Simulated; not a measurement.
# Spin valve Ir(100) / 2 Fe(100) / 4 Ir(100) / 2 Fe(100) / Ir(100) and its spacer series, part 3 of 3

Wanted: ballistic GMR of Ir(100) / 2 Fe(100) / 4 Ir(100) / 2 Fe(100) / Ir(100) and its neighbours in thickness.

unnamed code; plane-wave DFT, PBE, PAW files, collinear spin; ballistic transport by layer matching (Landauer), zero bias; PAW set soft_1.

So far. Step 8 (Magnetoresistance, 5-layer spacer): Parallel films pass 0.681 and antiparallel ones 0.474×10¹⁵ S/m², a magnetoresistance of 44 %: one spin passes both films easily only when they are parallel. Step 9 (Coupling energy, 5-layer spacer): The parallel state lies lower, by 21 meV per cell.

In doubt: warnings of the run leave room for a lower electronic state (steps 2, 7, 11), so energies may not be the lowest and differences between runs may mislead.

## 10. Parallel, 6-layer spacer, spacer layers 6

The spacer grows to 6 layers, parallel moments first.

This step: plane-wave DFT, PBE, PAW files, collinear spin; ballistic transport by layer matching (Landauer), zero bias; PAW set soft_1.

System of this step: Ir(100) / 2 Fe(100) / 6 Ir(100) / 2 Fe(100) / Ir(100). The cell holds 18 atoms: 14 Ir and 4 Fe. Its edges and angles: a = 2.715 Å, b = 2.715 Å, c = 33.267 Å, α = 90.0°, β = 90.0°, γ = 90.0°. It derives from Ir and Fe. Regions: lead, 8 atoms (8 Ir); films, 10 atoms (4 Fe and 6 Ir). The structure is stacked along c, and the current runs across the ab planes.

input.yaml

```yaml
crystal:
  lattice:
    - [2.7148657757, 0.0, 0.0]
    - [0.0, 2.7148657757, 0.0]
    - [0.0, 0.0, 33.2670986058]
  atoms:
    - { symbol: Ir, position: [0.0, 0.0, 0.0288528318] }
    - { symbol: Ir, position: [0.5, 0.5, 0.0865584954] }
    - { symbol: Ir, position: [0.0, 0.0, 0.1442641589] }
    - { symbol: Ir, position: [0.5, 0.5, 0.2019698225] }
    - { symbol: Fe, position: [0.0, 0.0, 0.254837743], spin: 3.0 }
    - { symbol: Fe, position: [0.5, 0.5, 0.3028679205], spin: 3.0 }
    - { symbol: Ir, position: [0.0, 0.0, 0.3557358411] }
    - { symbol: Ir, position: [0.5, 0.5, 0.4134415046] }
    - { symbol: Ir, position: [0.0, 0.0, 0.4711471682] }
    - { symbol: Ir, position: [0.5, 0.5, 0.5288528318] }
    - { symbol: Ir, position: [0.0, 0.0, 0.5865584954] }
    - { symbol: Ir, position: [0.5, 0.5, 0.6442641589] }
    - { symbol: Fe, position: [0.0, 0.0, 0.6971320795], spin: 3.0 }
    - { symbol: Fe, position: [0.5, 0.5, 0.745162257], spin: 3.0 }
    - { symbol: Ir, position: [0.0, 0.0, 0.7980301775] }
    - { symbol: Ir, position: [0.5, 0.5, 0.8557358411] }
    - { symbol: Ir, position: [0.0, 0.0, 0.9134415046] }
    - { symbol: Ir, position: [0.5, 0.5, 0.9711471682] }
magnetization:
  spin_polarized: true
kpoints:
  mp_grid: { grid: [15, 15, 1] }
hamiltonian:
  xc: pbe
  pseudopotentials: { kind: paw, paw: { folder: soft_1 } }
scf:
  occupations: { method: fermi_dirac, width: 0.05 }
output:
  transmission:
    leads: [[0, 1]]
    kmesh: [24, 24]
    e_range: [-0.27, 0.27]
    de: 0.036
  write_potential: true
  write_density: true
  volumetric_format: npy
```

The run is started by

```sh
> dft run input.yaml --threads 8 --pin off --max-ram 15360MiB --backend cpu --events-out ev --progress --plain --runs-dir out
```

Numbers of over 12 decimals in the logs are rounded to 6 here.

The program printed:

```text
[...]
Crystal: 18 atoms, lattice volume = 245.195 Å³
Basis set: ecut = 420 eV, 4883 PW (Γ)
Bands: 189, of which v1, the nominal top of the filled ones, is band 151 counted from 1 (150 counted from 0)
Symmetry: 16 space group operations
[...]
k-points: 36 of 225
[...]
Starting moments: Σ|m| = 12 μB on 4 of 18 sites
[...]
points     : 91, standing for a mesh of 24 x 24
[...]
filled         : 13.2 meV over the level at which it is neutral
    channels       : 2.055556e0 up, 2.055556e0 down
[...]
slowest decay  : 0.0204 /Å at (0.4583, 0.2917)
  junction   : crystal 0 to crystal 0, 0.70 to 32.05 Å
    transmission   : 7.144704e-1 up, 5.169453e-1 down
[...]
resistance     : 1.0771e-3 Ω µm² beyond half of each lead's own
[key lines of the parts left out:]
SCF converged after 17 iterations
Magnetization: 9.9618 μB (155.9809 up, 146.0191 down)
Free energy (F): -185037.525116 eV
Fermi energy:    24.229990 eV
```

The job ended after 3.4 min (8 threads of Intel Xeon at 2.70GHz, shared host; peak memory 3.5 GiB; 19 min of CPU time).

This step gave:

- free energy: -185037.5251 eV
- energy at zero smearing: -185037.4535 eV
- Fermi energy: 24.23 eV
- magnetization: 9.962 μB
- absolute magnetization: 11.18 μB
- step of the lead's potential: 15.9 meV
- estimated errors of the lead's conductance: 0, 7.6, 0.2 % (band edges, k-mesh, distance from neutral)
- lead conductance per cell: 2.028 G₀
- conductance of the junction: 6.36e14 S/m²
- junction conductance per cell: 0.6054 G₀
- estimated errors of the junction's conductance: 0.3, 0, 7.4, 784, 0.4 % (energy step, band edges, k-mesh, leads' steps, distance from neutral)
- area resistance that the stack adds (contact term taken off, spin by spin): 1.077 fΩ m²

Per spin. Transmission, zone mean against energy, zero at the Fermi level:

| energy (eV) | T up | T down |
| --- | --- | --- |
| -0.270 | 0.863 | 0.423 |
| -0.234 | 0.803 | 0.416 |
| -0.198 | 0.787 | 0.418 |
| -0.162 | 0.732 | 0.439 |
| -0.126 | 0.721 | 0.419 |
| -0.090 | 0.744 | 0.451 |
| -0.054 | 0.748 | 0.426 |
| -0.018 | 0.736 | 0.465 |
| 0.018 | 0.714 | 0.517 |
| 0.054 | 0.699 | 0.518 |
| 0.090 | 0.687 | 0.533 |
| 0.126 | 0.672 | 0.574 |
| 0.162 | 0.661 | 0.537 |
| 0.198 | 0.678 | 0.582 |
| 0.234 | 0.671 | 0.629 |
| 0.270 | 0.685 | 0.631 |

The conductance of the junction is 6.4e14 S/m², 34 % over the 4.7e14 S/m² of the last finished run. The estimate from the leads' steps, 784 %, is larger still.

## 11. Antiparallel, 6-layer spacer, spacer layers 6, alignment antiparallel

The second film's moments are reversed.

input.yaml, as its differences from that of step 10:

```diff
@@ -18,4 +18,4 @@
     - { symbol: Ir, position: [0.5, 0.5, 0.6442641589] }
-    - { symbol: Fe, position: [0.0, 0.0, 0.6971320795], spin: 3.0 }
-    - { symbol: Fe, position: [0.5, 0.5, 0.745162257], spin: 3.0 }
+    - { symbol: Fe, position: [0.0, 0.0, 0.6971320795], spin: -3.0 }
+    - { symbol: Fe, position: [0.5, 0.5, 0.745162257], spin: -3.0 }
     - { symbol: Ir, position: [0.0, 0.0, 0.7980301775] }
```

The program printed:

```text
[...]
Crystal: 18 atoms, lattice volume = 245.195 Å³
Basis set: ecut = 420 eV, 4883 PW (Γ)
Bands: 189, of which v1, the nominal top of the filled ones, is band 151 counted from 1 (150 counted from 0)
Symmetry: 8 space group operations
[...]
k-points: 36 of 225
[...]
Starting moments: Σ|m| = 12 μB on 4 of 18 sites
[...]
points     : 91, standing for a mesh of 24 x 24
[...]
filled         : 5.2 meV over the level at which it is neutral
    channels       : 2.048611e0 up, 2.055556e0 down
[...]
slowest decay  : 0.0200 /Å at (0.4583, 0.2917)
  junction   : crystal 0 to crystal 0, 0.70 to 32.05 Å
    transmission   : 4.721038e-1 up, 4.729278e-1 down
[...]
resistance     : 1.5427e-3 Ω µm² beyond half of each lead's own
[key lines of the parts left out:]
SCF converged after 18 iterations
Magnetization: -0.0000 μB (151.0000 up, 151.0000 down)
Free energy (F): -185037.512617 eV
Fermi energy:    24.227922 eV
```

The job ended after 4.2 min (8 threads; peak memory 3.6 GiB; 25 min of CPU time).

Numbers from this step:

* free energy: -185037.5126 eV
* energy at zero smearing: -185037.4388 eV
* absolute magnetization: 11.15 μB
* step of the lead's potential: 14.4 meV
* estimated errors of the lead's conductance: 0, 7.6, 0.1 % (band edges, k-mesh, distance from neutral)
* lead conductance per cell: 2.026 G₀
* conductance of the junction: 4.97e14 S/m²
* junction conductance per cell: 0.4727 G₀
* estimated errors of the junction's conductance: 0.3, 0.4, 11.3, 17.1, 0.2 % (energy step, band edges, k-mesh, leads' steps, distance from neutral)
* area resistance that the stack adds (contact term taken off, spin by spin): 1.543 fΩ m²

Per spin. Transmission, zone mean, T up = T down against energy, zero at the Fermi level:

| energy (eV) | transmission, zone mean, T up = T down |
| --- | --- |
| -0.270 | 0.420 |
| -0.234 | 0.441 |
| -0.198 | 0.447 |
| -0.162 | 0.422 |
| -0.126 | 0.423 |
| -0.090 | 0.450 |
| -0.054 | 0.456 |
| -0.018 | 0.471 |
| 0.018 | 0.472 |
| 0.054 | 0.470 |
| 0.090 | 0.460 |
| 0.126 | 0.497 |
| 0.162 | 0.470 |
| 0.198 | 0.465 |
| 0.234 | 0.477 |
| 0.270 | 0.480 |

The conductance of the junction is 5.0e14 S/m², 22 % under the 6.4e14 S/m² of the last finished run.

## 12. The ladder

Times are for 8 threads of Intel Xeon at 2.70GHz, shared host. The series side by side:

| no. | spacer layers | alignment | conductance of the junction (S/m²) | magnetization (μB) | time | memory (GiB) |
| --- | --- | --- | --- | --- | --- | --- |
| 1 | 4 | parallel | 6.92e14 | 9.949 | 2.9 min | 2.8 |
| 2 | 4 | antiparallel | 4.60e14 | 5.74e-8 | 3.3 min | 3.0 |
| 3 | 5 | parallel | 6.81e14 | 9.755 | 3.1 min | 3.5 |
| 4 | 5 | antiparallel | 4.74e14 | 3.06e-7 | 4.1 min | 3.6 |
| 5 | 6 | parallel | 6.36e14 | 9.962 | 3.4 min | 3.5 |
| 6 | 6 | antiparallel | 4.97e14 | -5.77e-7 | 4.2 min | 3.6 |

## 13. Magnetoresistance, 6-layer spacer

This step: plane-wave DFT, PBE, PAW files, collinear spin; ballistic transport by layer matching (Landauer), zero bias; (parallel - antiparallel) / antiparallel conductance; PAW set soft_1.

This step gave:

```yaml
parallel: 6.36e14
antiparallel: 4.97e14
magnetoresistance: 28.06 %
```

Parallel films pass 0.636 and antiparallel ones 0.497×10¹⁵ S/m², a magnetoresistance of 28 %: one spin passes both films easily only when they are parallel.

## 14. Coupling energy, 6-layer spacer

This step: plane-wave DFT, PBE, PAW files, collinear spin; ballistic transport by layer matching (Landauer), zero bias; (E parallel - E antiparallel) / 2A, printed in mJ/m^2; PAW set soft_1.

Numbers from this step:

```
E parallel less E antiparallel : -0.01475 eV
coupling of the two films      : -16.03 mJ/m²
```

The parallel state lies lower, by 15 meV per cell.

## 15. Magnetoresistance against the spacer

This step: plane-wave DFT, PBE, PAW files, collinear spin; ballistic transport by layer matching (Landauer), zero bias; against the spacer's thickness; PAW set soft_1.

The magnetoresistance by spacer:

| spacer (layers) | magnetoresistance (%) |
| --- | --- |
| 4.000 | 50.3 |
| 5.000 | 43.7 |
| 6.000 | 28.1 |

## 16. Coupling against the spacer

Coupling of the two films against spacer:

| spacer (layers) | coupling of the two films (mJ/m²) |
| --- | --- |
| 4.000 | 48.3 |
| 5.000 | -23.1 |
| 6.000 | -16.0 |

## 17. What came out

- magnetoresistance, 4 spacer layers: 50.3 %
- magnetoresistance, 5 spacer layers: 43.7 %
- magnetoresistance, 6 spacer layers: 28.1 %
- E parallel less E antiparallel, 4 spacer layers: 44.4 meV
- E parallel less E antiparallel, 5 spacer layers: -21.3 meV
- E parallel less E antiparallel, 6 spacer layers: -14.7 meV

In words: The ballistic magnetoresistance lies between 28 and 50 % over these spacers. The energy difference changes sign 1 time along the series. Oscillations are known from such multilayers, but so few spacers, one k-point along the stack and the coupling across the lead don't show one. The cell repeats, so the films also couple across the lead, and with one k-point along the stack and this mesh differences under about 1 meV aren't converged. Interfaces are ideal and not relaxed. Spin-orbit coupling is left out, which matters for Ir. One magnetic start was tried for each arrangement, and the two spins conduct in parallel without mixing. The program's error estimates for the conductances, leads' steps apart, run from 7.2 to 12 %. The program's estimate of the error from the leads' steps alone runs to 784 %, although the steps are small; only longer leads would test it. Fe(100) is compressed by 5.3 % in plane to fit Ir(100), at its own atomic volume.

[Logs are printed without paths, hosts, clocks, repeated set-up lines and the standing remarks that a program may print on its own settings, such as how far it seeks lower states.]

[Hosts, paths, dates, database ids (printed as entryN), source tags and the programs' standing remarks are cut or masked in the printed files.]
